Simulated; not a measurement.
# Random alloy of the diamond Ge-Sn line, x = 0.1562 (64 atoms): relaxation and levels of theory

Which bonds does the relaxation leave, and how do the Kohn-Sham gap, forces and pressure change with k-mesh and functional?

Calculated with an electronic-structure code: Kohn-Sham DFT, PBE, PAW (set soft_2), plane waves; cutoff 420 eV, Γ point, fermi-dirac smearing of 0.025 eV.

In doubt: the hybrid run may have settled on a false gap or state (in some of the runs), so the values of those runs are not to be relied on; a hybrid run on one k-point (in some of the runs), which bears on gaps, levels and energies.

**The cell**

The cell holds 64 atoms: 54 Ge and 10 Sn. Its edges and angles: a = 11.798 Å, b = 11.798 Å, c = 11.798 Å, α = 90.0°, β = 90.0°, γ = 90.0°. It derives from Ge (diamond Ge-Sn) and Sn, repeated 2×2×2. Diamond Ge-Sn: 64 atoms, 10 of 64 Ge sites given to Sn at random, cell and internal coordinates interpolated linearly between the end members (Vegard's rule); not relaxed, displaced by a Gaussian of 0.02 Å. Lattice constants are starting values near those of PBE.

Cell and atoms were relaxed with PBE. The walk converged after 10 steps by the program's count, with a largest force component of 0.00922 eV/Å; it began at an r.m.s. force component of 0.58 eV/Å. The edges went from 11.798, 11.798, 11.798 to 11.966, 11.912, 11.972 Å, and the volume from 25.657 to 26.648 Å³ an atom (+3.9 %).

The input of the reference single point:

```yaml
crystal:
  lattice:
    - [11.96422, -0.01536, -0.19428]
    - [-0.01536, 11.91193, -0.00589]
    - [-0.19428, -0.00589, 11.97001]
  atoms:
    - { symbol: Ge, position: [0.99452, 0.9947, 0.99304] }
    - { symbol: Sn, position: [0.1237, 0.12726, 0.12644] }
    - { symbol: Ge, position: [0.9932, 0.25516, 0.25451] }
    - { symbol: Ge, position: [0.12591, 0.37307, 0.37475] }
    [... 58 atom lines left out ...]
    - { symbol: Ge, position: [0.74292, 0.75518, 0.50612] }
    - { symbol: Ge, position: [0.86691, 0.87752, 0.63214] }
kpoints:
  mp_grid: { grid: [1, 1, 1] }
hamiltonian:
  xc: pbe
scf:
  occupations: { method: fermi_dirac, width: 0.025 }
output:
  forces: true
  stress: true
  populations: true
  dos:
    method: { smearing: { sigma: 0.08 } }
    de: 0.05
    projected: { site_lists: { Ge: [Ge], Sn: [Sn] } }
  eigenvalues: true
  write_density: true
  write_potential: true
  volumetric_format: npy
```

**Bonds after relaxation**

Bonds by pair of elements; cutoffs follow the first minimum of g(r), held within bounds set by covalent radii, and pairs that aren't listed don't count as bonded:

```csv
pair A-B,cutoff (Å),bonds,mean length (Å),spread (Å),shortest (Å),B about A,A about B
Ge-Ge,2.98,90,2.54,0.017,2.50,3.33,3.33
Ge-Sn,3.12,36,2.69,0.01,2.67,0.667,3.6
Sn-Sn,2.84,2,2.83,0.003,2.83,0.4,0.4
```

How many atoms have how many bonded neighbours:

```csv
element,mean,4
Ge,4,54
Sn,4,10
```

**Levels of theory**

Single points at the relaxed geometry:

| functional | k-mesh | Kohn-Sham gap (eV) | pressure (GPa) | r.m.s. force component (eV/Å) | SCF cycles | time |
| --- | --- | --- | --- | --- | --- | --- |
| PBE | 1×1×1 | 0.158 | 0.00 | 0.003 | 8 | 43 s |
| PBE | 2×2×2 | 0.066 † | -1.68 | 0.092 | 8 | 7.8 min |
| r2SCAN | 1×1×1 | 0.046 † | -2.60 | 0.074 | 10 | 94 s |
| PBEsol | 1×1×1 | 0.212 | -2.42 | 0.012 | 11 | 41 s |

The gap is that between the highest filled and lowest empty Kohn-Sham level on the run's k-points; † or a dash marks runs with no clear gap, where levels at the Fermi energy are far from full or empty or nearly touch. Cutoffs: 420 eV for PBE and PBEsol; 500 eV for r2SCAN. Times come from shared hosts and are rough.

**Findings**

The Kohn-Sham gap is 0.16 eV with PBE on the 1×1×1 mesh, and the denser mesh shows no clear gap. On the reference's mesh the gap changes with PBEsol by +0.05 eV. Against the reference the pressure changes with r2SCAN by -2.6 GPa and PBEsol by -2.4 GPa; a negative change means a smaller volume than PBE would take. The denser mesh moves the energy by -89.4 meV/atom and the pressure by -1.68 GPa, so the reference mesh, on which the relaxation ran, isn't converged. On it the r.m.s. force component is 0.092 eV/Å against 0.003, so the geometry is at rest on the reference mesh alone.

Limits: 1 converged run is left out of the tables as doubtful: HSE06 on 1×1×1 (the hybrid may have settled on a false gap or state). All single points share the geometry relaxed with PBE. One random arrangement of the atoms on their sites. In some runs the program notes that it cut back its work space to fit the memory limit. Spin–orbit coupling is left out; it splits the top valence bands of compounds with Ge, As, Se, Sb or Te and narrows their gaps.

Measured cost of this study's runs, whether or not they are used above (Sn5Ge27, 64 atoms), all on 4 threads of Arm Neoverse V1, shared host:

| run | level | k-mesh | cutoff | wall time |
| --- | --- | --- | --- | --- |
| SCF | PBE | 1×1×1 | 420 eV | 26 s |
| cell relaxation | PBE | 1×1×1 | 420 eV | 4.9 min |
| SCF and DOS | PBE | 1×1×1 | 420 eV | 43 s |
| SCF and DOS | PBE | 2×2×2 | 420 eV | 7.8 min |
| SCF and DOS | HSE06 | 1×1×1 | 420 eV | 73 min |
| SCF and DOS | r2SCAN | 1×1×1 | 500 eV | 94 s |
| SCF and DOS | PBEsol | 1×1×1 | 420 eV | 41 s |

[Logs are printed without paths, hosts, clocks, repeated set-up lines and the standing remarks that a program may print on its own settings, such as how far it seeks lower states.]

[Hosts, paths, dates, database ids (printed as entryN), source tags and the programs' standing remarks are cut or masked in the printed files.]
